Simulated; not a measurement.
## Simulated STM of Ir(110)-(2x1)-S added row

What would an STM show on Ir(110)-(2x1)-S added row at several biases?

Program: an electronic-structure code. Level of theory: plane-wave DFT, LDA, built-in PAW, in the first sound run; inputs show where later runs differ. Results are calculated unless marked as measured.

## (1) Starting point

The cell holds 10 atoms: 9 Ir and 1 S. Its edges and angles: a = 3.840 Å, b = 5.431 Å, c = 23.331 Å, α = 90.0°, β = 90.0°, γ = 90.0°. Vacuum lies along c.

## (2) Relaxing the slab

The structure is relaxed first, because levels and dipoles at a surface follow the positions of the outer atoms.

The input, input.yaml:

```yaml
crystal:
  lattice:
    - [3.84, 0.0, 0.0]
    - [0.0, 5.4305800795, 0.0]
    - [0.0, 0.0, 23.3305800795]
  atoms:
    - { symbol: Ir, position: [0.0, 0.0, 0.3643287038] }
    - { symbol: Ir, position: [0.0, 0.5, 0.3643287038] }
    - { symbol: Ir, position: [0.5, 0.25, 0.4225203568] }
    - { symbol: Ir, position: [0.5, 0.75, 0.4225203568] }
    - { symbol: Ir, position: [0.0, 0.0, 0.4807120098] }
    - { symbol: Ir, position: [0.0, 0.5, 0.4807120098] }
    - { symbol: Ir, position: [0.5, 0.25, 0.5389036628] }
    - { symbol: Ir, position: [0.5, 0.75, 0.5389036628] }
    - { symbol: Ir, position: [0.0, 0.0, 0.5970953158] }
    - { symbol: S, position: [0.5, 0.0, 0.6356712962] }
kpoints:
  mp_grid: { grid: [7, 5, 1] }
hamiltonian:
  xc: lda
scf:
  occupations: { method: fermi_dirac, width: 0.1 }
  convergence: { dr2_threshold: 1.0e-08 }
efield:
  axis: 3
  dipole_correction: true
  ramp_position: 0.97
  ramp_width: 0.06
relax:
  f_tol: 0.015
  max_steps: 90
  constraints: [{ sites: [0, 1, 2, 3] }]
output:
  write_potential: true
  write_density: true
  volumetric_format: npy
```

The run is started by

```sh
$ dft run input.yaml --threads 4 --pin off --max-ram 6144MiB --backend cpu --events-out ev --progress --plain --runs-dir out
```

Numbers of over 12 decimals in the logs are rounded to 6 here.

The program printed:

```text
Engine: dft, x86_64-unknown-linux-gnu
Pseudopotentials: kind: paw
Pseudopotential: Ir, paw, valence charge 17, recommended cutoff 420 eV (normal), Ir.paw
Pseudopotential: S, paw, valence charge 6, recommended cutoff 420 eV (normal), S.paw
Functional definition: SPW92
  exchange = slater_x
  correlation = pw_c
Crystal: 10 atoms, lattice volume = 486.523 Å³
Basis set: ecut = 420 eV, 9491 PW (Γ)
Bands: 96, of which v1, the nominal top of the filled ones, is band 80 counted from 1 (79 counted from 0)
Symmetry: 4 space group operations
Space group: Pmm2 (ITA 25), of the structure as read, at distance tolerance 7.9e-5 Å
k-points: 12 of 35
Non-local potential: Ir, projectors of the file, l = 0: 3, l = 1: 2, l = 2: 2, l = 3: 1
Non-local potential: S, projectors of the file, l = 0: 2, l = 1: 2, l = 2: 2
PAW form: soft (Blöchl's): semilocal exchange-correlation on the pseudo side does not see the compensation charge
PAW frozen core: Ir, regenerated for the run's functional, and the local potential with it (the file was generated under x = pbe(κ = 0.804, μ = 0.219515), c = pbe(β = 0.066725))
PAW frozen core: S, regenerated for the run's functional, and the local potential with it (the file was generated under x = pbe(κ = 0.804, μ = 0.219515), c = pbe(β = 0.066725))
PAW one-centre angular grid: Ir, 590 points (default); XC on 64 Gauss nodes
PAW one-centre angular grid: S, 110 points (default); XC on 64 Gauss nodes
Initial density: superposition of atomic densities (neutral atoms: chi_scale 0, normalization atom), corrected by the library's trained network
Initial wavefunctions: pseudopotential atomic-orbital guess
Functional: x = slater, c = lda
SCF iter   1: F=—  HF=-105832.444358 eV  |F-HF|=—  |Δ(HF+E_count)|=         —  Δρ=7.30e-3  dr2=6.55e-1  ethr=1.77e-3  p=0.059 e·Å  D=2.19e-2 V/Å  ΔV_dip=-0.51 eV  dr2_dipole=1.70e-1  V_vac-E_F(+/−)=4.78/5.29 eV  ⟨swp⟩=9.1  Hψ=5270  notcnv=0  defer=7
efield: sawtooth ramp at fractional position 0.9700 (set: `efield.ramp_position`, or a place that a band, a saddle search or an elastic batch's reference lends), width 0.0600; the density the first Hamiltonian is built on has a dipole p = 0.059 e·Å; the dipole correction subtracts the counter field D = 2.19e-2 V/Å, which shifts the + side's vacuum level by -0.51 eV against the − side's; the planar-averaged density in the ramp window peaks in size at 1.1e-5 e/Å³
preconditioner: auto → LDOS  [metal: Δε(μ)=0.047 eV  Ē_g=6.169 eV  σ=0.100 eV  W_gap=0.12  n_scr=96 (ndim 8)  ℏωp=15.7 eV  f_vac=0.625  D(μ)=12.71/eV (n_scr^D=92)  β→1.0]
SCF iter   2: F=—  HF=-105832.410835 eV  |F-HF|=—  |Δ(HF+E_count)|=   3.35e-2  Δρ=3.01e-3  dr2=4.25e-2  ethr=4.12e-4  p=0.029 e·Å  D=1.07e-2 V/Å  ΔV_dip=-0.25 eV  dr2_dipole=1.33e-5  V_vac-E_F(+/−)=5.10/5.35 eV  ⟨swp⟩=2.2  Hψ=1877  notcnv=0  defer=17
SCF iter   3: F=—  HF=-105832.403936 eV  |F-HF|=—  |Δ(HF+E_count)|=   6.90e-3  Δρ=1.43e-3  dr2=1.81e-2  ethr=2.67e-5  p=0.031 e·Å  D=1.14e-2 V/Å  ΔV_dip=-0.27 eV  dr2_dipole=1.57e-3  V_vac-E_F(+/−)=5.10/5.37 eV  ⟨swp⟩=3.3  Hψ=2611  notcnv=0  defer=17
SCF iter   4: F=—  HF=-105832.400830 eV  |F-HF|=—  |Δ(HF+E_count)|=   3.11e-3  Δρ=6.49e-4  dr2=3.26e-3  ethr=1.14e-5  p=0.032 e·Å  D=1.18e-2 V/Å  ΔV_dip=-0.27 eV  dr2_dipole=4.78e-4  V_vac-E_F(+/−)=5.11/5.38 eV  ⟨swp⟩=2.0  Hψ=1586  notcnv=0  defer=17
SCF iter   5: F=—  HF=-105832.400464 eV  |F-HF|=—  |Δ(HF+E_count)|=   3.65e-4  Δρ=1.65e-4  dr2=4.04e-4  ethr=2.05e-6  p=0.032 e·Å  D=1.18e-2 V/Å  ΔV_dip=-0.28 eV  dr2_dipole=3.02e-5  V_vac-E_F(+/−)=5.11/5.39 eV  ⟨swp⟩=2.5  Hψ=1932  notcnv=0  defer=17
SCF iter   6: F=—  HF=-105832.400451 eV  |F-HF|=—  |Δ(HF+E_count)|=   1.36e-5  Δρ=5.16e-5  dr2=2.86e-5  ethr=2.54e-7  p=0.032 e·Å  D=1.20e-2 V/Å  ΔV_dip=-0.28 eV  dr2_dipole=1.15e-6  V_vac-E_F(+/−)=5.12/5.40 eV  ⟨swp⟩=2.1  Hψ=1712  notcnv=0  defer=17
SCF iter   7: F=—  HF=-105832.400484 eV  |F-HF|=—  |Δ(HF+E_count)|=   3.29e-5  Δρ=2.09e-5  dr2=5.34e-6  ethr=1.80e-8  p=0.033 e·Å  D=1.21e-2 V/Å  ΔV_dip=-0.28 eV  dr2_dipole=3.86e-7  V_vac-E_F(+/−)=5.11/5.40 eV  ⟨swp⟩=2.1  Hψ=1637  notcnv=0  defer=17
SCF iter   8: F=—  HF=-105832.399727 eV  |F-HF|=—  |Δ(HF+E_count)|=   7.56e-4  Δρ=5.00e-6  dr2=3.66e-7  ethr=3.36e-9  p=0.033 e·Å  D=1.21e-2 V/Å  ΔV_dip=-0.28 eV  dr2_dipole=6.72e-9  V_vac-E_F(+/−)=5.11/5.40 eV  ⟨swp⟩=2.2  Hψ=1629  notcnv=0  defer=17
SCF iter   9: F=—  HF=-105832.399728 eV  |F-HF|=—  |Δ(HF+E_count)|=   3.36e-7  Δρ=1.89e-6  dr2=3.41e-8  ethr=2.30e-10  p=0.033 e·Å  D=1.21e-2 V/Å  ΔV_dip=-0.28 eV  dr2_dipole=1.00e-9  V_vac-E_F(+/−)=5.11/5.40 eV  ⟨swp⟩=2.1  Hψ=1740  notcnv=0  defer=17
SCF iter  10: F=-105832.399728 eV  HF=-105832.399728 eV  |F-HF|=6.32e-9  |Δ(HF+E_count)|=   2.55e-8  Δρ=6.15e-7  dr2=2.81e-9  ethr=6.29e-12  p=0.033 e·Å  D=1.21e-2 V/Å  ΔV_dip=-0.28 eV  dr2_dipole=2.05e-10  V_vac-E_F(+/−)=5.11/5.40 eV  ⟨swp⟩=10.5  Hψ=8297  notcnv=0
SCF 1 converged in 10 iterations: F = -105832.399728 eV  dr2 = 2.81e-9
  greatest PAW one-centre occupation: 1.000 electrons in one spin orbital (limit 2), on the Ir atom at site 4 (counted from 0), in its partial waves of l = 0
relax step   1: F+E_penalty+E_count = -105832.39972780 eV  Δ(F+E_penalty+E_count) = +0.000e0 eV  max|allowed force component| = 2.299e0 eV/Å  Δτ_max = 0.0000 Å  (10 SCF iters, accepted)
Initial density: handed on by an earlier stage of this run
Initial wavefunctions: those handed on with the density
iter 1 solved again at ethr=3.22e-4 eV; its pass at ethr=3.10e-3 eV (dr2=5.11e-1 eV) is discarded
SCF iter   1: F=—  HF=-105832.749764 eV  |F-HF|=—  |Δ(HF+E_count)|=         —  Δρ=7.36e-3  dr2=4.22e-1  ethr=3.22e-4  p=0.033 e·Å  D=1.21e-2 V/Å  ΔV_dip=-0.28 eV  dr2_dipole=1.02e-1  V_vac-E_F(+/−)=5.09/5.37 eV  ⟨swp⟩=2.0  Hψ=4547  notcnv=0  defer=13
efield: sawtooth ramp at fractional position 0.9700 (set: `efield.ramp_position`, or a place that a band, a saddle search or an elastic batch's reference lends), width 0.0600; the density the first Hamiltonian is built on has a dipole p = 0.033 e·Å; the dipole correction subtracts the counter field D = 1.21e-2 V/Å, which shifts the + side's vacuum level by -0.28 eV against the − side's; the planar-averaged density in the ramp window peaks in size at 1.1e-6 e/Å³
preconditioner: auto → LDOS  [metal: Δε(μ)=0.035 eV  Ē_g=6.307 eV  σ=0.100 eV  W_gap=0.09  n_scr=96 (ndim 8)  ℏωp=15.7 eV  f_vac=0.629  D(μ)=12.73/eV (n_scr^D=92)  β→1.0]
[...]
SCF iter   7: F=—  HF=-105832.737689 eV  |F-HF|=—  |Δ(HF+E_count)|=   3.98e-7  Δρ=2.24e-6  dr2=6.65e-8  ethr=2.63e-10  p=0.024 e·Å  D=8.87e-3 V/Å  ΔV_dip=-0.21 eV  dr2_dipole=4.68e-9  V_vac-E_F(+/−)=5.13/5.34 eV  ⟨swp⟩=2.4  Hψ=1792  notcnv=0  defer=17
SCF iter   8: F=—  HF=-105832.737689 eV  |F-HF|=—  |Δ(HF+E_count)|=   2.24e-9  Δρ=9.09e-7  dr2=1.24e-8  ethr=4.18e-11  p=0.024 e·Å  D=8.86e-3 V/Å  ΔV_dip=-0.21 eV  dr2_dipole=2.17e-9  V_vac-E_F(+/−)=5.13/5.34 eV  ⟨swp⟩=2.2  Hψ=1703  notcnv=0  defer=17
SCF iter   9: F=-105832.737689 eV  HF=-105832.737689 eV  |F-HF|=2.28e-9  |Δ(HF+E_count)|=   1.12e-8  Δρ=3.99e-7  dr2=2.19e-9  ethr=6.29e-12  p=0.024 e·Å  D=8.85e-3 V/Å  ΔV_dip=-0.21 eV  dr2_dipole=2.86e-10  V_vac-E_F(+/−)=5.13/5.34 eV  ⟨swp⟩=10.0  Hψ=8008  notcnv=0
SCF 3 converged in 9 iterations: F = -105832.737689 eV  dr2 = 2.19e-9
relax step   3: F+E_penalty+E_count = -105832.73768948 eV  Δ(F+E_penalty+E_count) = -1.885e-2 eV  max|allowed force component| = 1.548e-1 eV/Å  Δτ_max = 0.0414 Å  (9 SCF iters, accepted)
[...]
relax step   4: F+E_penalty+E_count = -105832.73971022 eV  Δ(F+E_penalty+E_count) = -2.021e-3 eV  max|allowed force component| = 8.476e-2 eV/Å  Δτ_max = 0.0255 Å  (8 SCF iters, accepted)
[...]
relax step   5: F+E_penalty+E_count = -105832.74026883 eV  Δ(F+E_penalty+E_count) = -5.586e-4 eV  max|allowed force component| = 2.039e-2 eV/Å  Δτ_max = 0.0074 Å  (7 SCF iters, accepted)
SCF iter   1: F=—  HF=-105832.741073 eV  |F-HF|=—  |Δ(HF+E_count)|=         —  Δρ=9.62e-5  dr2=8.19e-5  ethr=2.26e-6  p=0.023 e·Å  D=8.38e-3 V/Å  ΔV_dip=-0.20 eV  dr2_dipole=1.68e-5  V_vac-E_F(+/−)=5.12/5.31 eV  ⟨swp⟩=2.0  Hψ=1936  notcnv=0  defer=17
efield: sawtooth ramp at fractional position 0.9700 (set: `efield.ramp_position`, or a place that a band, a saddle search or an elastic batch's reference lends), width 0.0600; the density the first Hamiltonian is built on has a dipole p = 0.023 e·Å; the dipole correction subtracts the counter field D = 8.38e-3 V/Å, which shifts the + side's vacuum level by -0.20 eV against the − side's; the planar-averaged density in the ramp window peaks in size at 9.1e-7 e/Å³
preconditioner: auto → LDOS  [metal: Δε(μ)=0.063 eV  Ē_g=6.336 eV  σ=0.100 eV  W_gap=0.16  n_scr=96 (ndim 8)  ℏωp=15.7 eV  f_vac=0.630  D(μ)=12.09/eV (n_scr^D=82)  β→1.0]
SCF iter   2: F=—  HF=-105832.741072 eV  |F-HF|=—  |Δ(HF+E_count)|=   1.15e-6  Δρ=3.83e-5  dr2=1.57e-5  ethr=5.15e-8  p=0.022 e·Å  D=8.22e-3 V/Å  ΔV_dip=-0.19 eV  dr2_dipole=5.68e-7  V_vac-E_F(+/−)=5.12/5.31 eV  ⟨swp⟩=3.4  Hψ=2344  notcnv=0  defer=17
SCF iter   3: F=—  HF=-105832.741049 eV  |F-HF|=—  |Δ(HF+E_count)|=   2.29e-5  Δρ=1.95e-5  dr2=4.57e-6  ethr=9.90e-9  p=0.022 e·Å  D=8.29e-3 V/Å  ΔV_dip=-0.19 eV  dr2_dipole=1.22e-8  V_vac-E_F(+/−)=5.12/5.31 eV  ⟨swp⟩=2.0  Hψ=1792  notcnv=0  defer=17
SCF iter   4: F=—  HF=-105832.740327 eV  |F-HF|=—  |Δ(HF+E_count)|=   7.22e-4  Δρ=3.35e-6  dr2=9.76e-8  ethr=2.87e-9  p=0.022 e·Å  D=8.29e-3 V/Å  ΔV_dip=-0.19 eV  dr2_dipole=1.59e-10  V_vac-E_F(+/−)=5.12/5.31 eV  ⟨swp⟩=3.2  Hψ=2186  notcnv=0  defer=17
SCF iter   5: F=—  HF=-105832.740327 eV  |F-HF|=—  |Δ(HF+E_count)|=   5.81e-8  Δρ=1.02e-6  dr2=1.06e-8  ethr=6.14e-11  p=0.022 e·Å  D=8.29e-3 V/Å  ΔV_dip=-0.19 eV  dr2_dipole=6.61e-10  V_vac-E_F(+/−)=5.12/5.31 eV  ⟨swp⟩=2.2  Hψ=2060  notcnv=0  defer=17
SCF iter   6: F=-105832.740327 eV  HF=-105832.740327 eV  |F-HF|=7.57e-10  |Δ(HF+E_count)|=   1.03e-8  Δρ=3.13e-7  dr2=1.21e-9  ethr=6.29e-12  p=0.022 e·Å  D=8.29e-3 V/Å  ΔV_dip=-0.19 eV  dr2_dipole=1.70e-10  V_vac-E_F(+/−)=5.12/5.31 eV  ⟨swp⟩=10.0  Hψ=8222  notcnv=0
SCF 6 converged in 6 iterations: F = -105832.740327 eV  dr2 = 1.21e-9
relax step   6: F+E_penalty+E_count = -105832.74032665 eV  Δ(F+E_penalty+E_count) = -5.782e-5 eV  max|allowed force component| = 2.298e-3 eV/Å  Δτ_max = 0.0039 Å  (6 SCF iters, accepted)
NSCF: frozen V_eff on 12 k-points
the band table was solved once a step of the walk had ended and its energy, with any forces and stress, was formed, with the checks that follow a solve (5735 applications of the Hamiltonian). They found nothing against the state; the energy, forces and stress were not computed again (output.eigenvalues in the input reference)
WARN: The output density's exchange-correlation potential varies sharply where the density is thin. Do not read a vacuum level from v_tot or v_xc, or from such a field of the output density. On a cell that repeats whose density bears no net charge and no dipole along the vacuum's axis use v_es (v_loc + v_h of the components); under efield.dipole_correction with no amplitude use v_es + v_field, which holds any externa [...]
SCF converged after 6 iterations
Free energy (F): -105832.740327 eV
Harris-Foulkes:  -105832.740327 eV  (|F-HF|=7.57e-10)
Internal energy: -105832.345691 eV  (E = F + TS)
E sigma→0 (E₀):  -105832.543009 eV
Entropy (-TS):   -0.394636 eV (-39.464 meV/atom)
Fermi energy:    3.230373 eV
Dipole field:    D = 0.008303 V/Å  (p = 0.022324 e·Å, saw-weighted, corrected)
Work function:   Φ+ = 5.1182 eV   Φ− = 5.3119 eV
Levels:          The Fermi level and band energies are counted from a zero that moves with the ramp; work functions are not
--- Per-component energies (eV) ---
  E_band       = -4165.282860
  E_kinetic    = 5711.868357
  E_local      = -234783.065339  (includes V_loc(G=0)·N_el)
  E_nonlocal   = 753.211794
  E_hartree    = 114538.993107
  E_xc         = -2484.375307
  E_vxc        = -2774.088551  (∫ρ·V_xc dr)
  E_paw        = -81149.887803  (= ΣΔE_a)
  E_vpaw       = -2152.093356  (= ΣTr[D̂ρ^β])
  E_aug_tail   = 0.000422  (compensation charges beyond the density's cutoff)
  E_efield     = 0.000093  (sawtooth field / dipole correction)
  E_vefield    = 0.894406  (∫n·V_field dr)
  E_ewald      = 91577.051367
  E_core_change = 3.857617  (= ΣΔE_core)
  E_smearing   = -0.394636  (= −TS)
  E_closure    = -0.000000  (closes the sum)
  Σ components = -105832.740327   (vs F -105832.740327, Δ=0.00e0)
--- Forces (eV/Å), atoms counted from 1 ---
  atom   1  Ir     0.00000000     0.00000000     1.29376264
  atom   2  Ir     0.00000000     0.00000000     1.46345867
  atom   3  Ir     0.00000000     0.09107241    -1.37790512
  atom   4  Ir     0.00000000    -0.09107241    -1.37790512
  atom   5  Ir     0.00000000     0.00000000     0.00173592
  atom   6  Ir     0.00000000     0.00000000    -0.00076469
  atom   7  Ir     0.00000000     0.00004790    -0.00067352
  atom   8  Ir     0.00000000    -0.00004790    -0.00067352
  atom   9  Ir     0.00000000     0.00000000    -0.00229829
  atom  10  S      0.00000000     0.00000000     0.00107051
  max |Σ_I F_I| component: 1.93e-4 eV/Å
--- Band table (eV; the first three rows and the last of 12) ---
  k-point 0: bands = [... 76 lower, 3.0999, 3.4610, 3.5862, 3.6102, 3.8264, 4.0211, 4.1143, 4.1541, ... 12 higher]
  k-point 1: bands = [... 76 lower, 3.1042, 3.3124, 3.4378, 3.4946, 3.6991, 3.7006, 3.9367, 4.0412, ... 12 higher]
  k-point 2: bands = [... 76 lower, 2.6670, 2.7430, 2.8700, 3.0300, 3.3135, 3.4119, 3.5523, 3.7234, ... 12 higher]
  k-point 11: bands = [... 76 lower, 2.2153, 2.4588, 2.7292, 3.0554, 3.1165, 3.1748, 3.3053, 3.4173, ... 12 higher]
--- Relaxed structure (6 steps of the walk, 6 accepted, 0 SCFs on fresh bases) ---
  F+E_penalty+E_count = -105832.74032665 eV   max|allowed force component| = 2.298e-3 eV/Å
  atoms:
    - { symbol: Ir, position: [0.0, 0.0, 0.3643287038] }
    - { symbol: Ir, position: [0.0, 0.5, 0.3643287038] }
    - { symbol: Ir, position: [0.5, 0.25, 0.422520] }
    - { symbol: Ir, position: [0.5, 0.75, 0.422520] }
    - { symbol: Ir, position: [0.0, 0.0, 0.476363] }
    - { symbol: Ir, position: [0.0, 0.5, 0.477121] }
    - { symbol: Ir, position: [0.5, 0.254917, 0.534194] }
    - { symbol: Ir, position: [0.5, 0.745083, 0.534194] }
    - { symbol: Ir, position: [0.0, 0.0, 0.586726] }
    - { symbol: S, position: [0.5, 0.0, 0.630794] }
```

Elapsed: 35 s, on 4 threads of Intel Xeon 6975P-C (Granite Rapids), shared host; peak memory 1.4 GiB; 2.2 min of CPU time.

This run has no spin polarisation although its electron count is odd.

The steps of the relaxation:

| step | energy less that of the first step (eV) | largest force component (eV/Å) |
| --- | --- | --- |
| 1 | 0.0000 | 2.2989 |
| 2 | -0.3191 | 0.3878 |
| 3 | -0.3380 | 0.1548 |
| 4 | -0.3400 | 0.0848 |
| 5 | -0.3405 | 0.0204 |
| 6 | -0.3406 | 0.0023 |

Forces are held to the 4 operations that the run works with; a distortion that breaks them can't arise in this run.

The atoms that moved most (Å):

| atom | dx | dy | dz | length |
| --- | --- | --- | --- | --- |
| Ir9 | 0.000 | 0.000 | -0.242 | 0.242 |
| S10 | 0.000 | 0.000 | -0.114 | 0.114 |
| Ir8 | 0.000 | -0.027 | -0.110 | 0.113 |
| Ir7 | 0.000 | 0.027 | -0.110 | 0.113 |
| Ir5 | 0.000 | 0.000 | -0.101 | 0.101 |
| Ir6 | 0.000 | 0.000 | -0.084 | 0.084 |

Numbers from this step:

- energy at zero smearing: -105832.5430 eV
- work function, upper face: 5.118 eV
- work function, lower face: 5.312 eV
- dipole along the normal: 0.02232 e·Å
- step between the vacuum levels: -0.1937 eV

The relaxation took 6 steps and lowered the energy by 0.34 eV; the largest force on the free atoms ends at 0.0023 eV/Å.

The work function of the upper face is 5.12 eV.

(Continued in part 2 of 4.)

[Logs are printed without paths, hosts, clocks, repeated set-up lines and the standing remarks that a program may print on its own settings, such as how far it seeks lower states.]

[Hosts, paths, dates, database ids (printed as entryN), source tags and the programs' standing remarks are cut or masked in the printed files.]
